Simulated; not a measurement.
Entries from a set of simulations; values are calculated unless marked as measured.

### The perfect Au wire along [110], 9 atoms a period

The cell holds 9 atoms: 9 Au. Its edges and angles: a = 15.120 Å, b = 12.683 Å, c = 2.756 Å, α = 90.0°, β = 90.0°, γ = 90.0°. Vacuum lies along a and b. The structure's axis is c.

```
method                                                      : DFT PBE, plane waves, PAW; relaxation of a wire's period; PAW set soft_1 (and 1 further level or step)
program                                                     : unnamed code
settings of one run                                         : cutoff 420 eV, 1×1×28 k-mesh, Fermi-Dirac occupations, smearing width 0.05 eV, PAW set soft 1
cost                                                        : 2 runs, 1.8 min in all on 4 threads of AMD EPYC 9R14 (Zen 4), shared host (the runs of this entry)
notes                                                       : Values taken over the cell’s volume include its vacuum. Spin-orbit coupling is left out.
cell length, PBE                                            : 2.756 Å
ballistic conductance by band crossings, a lower bound, PBE : 9 G₀
```

Under PBE the cell's length is 2.76 Å, and the bands cross the Fermi level 9 times between Γ and Z, which gives a perfect wire at least 9 G₀ (opposite crossings within one step of the path cancel in such a count). Spin-orbit coupling is left out, which matters for the bands of heavy atoms.

[Logs are printed without paths, hosts, clocks, repeated set-up lines and the standing remarks that a program may print on its own settings, such as how far it seeks lower states.]

[Hosts, paths, dates, database ids (printed as entryN), source tags and the programs' standing remarks are cut or masked in the printed files.]
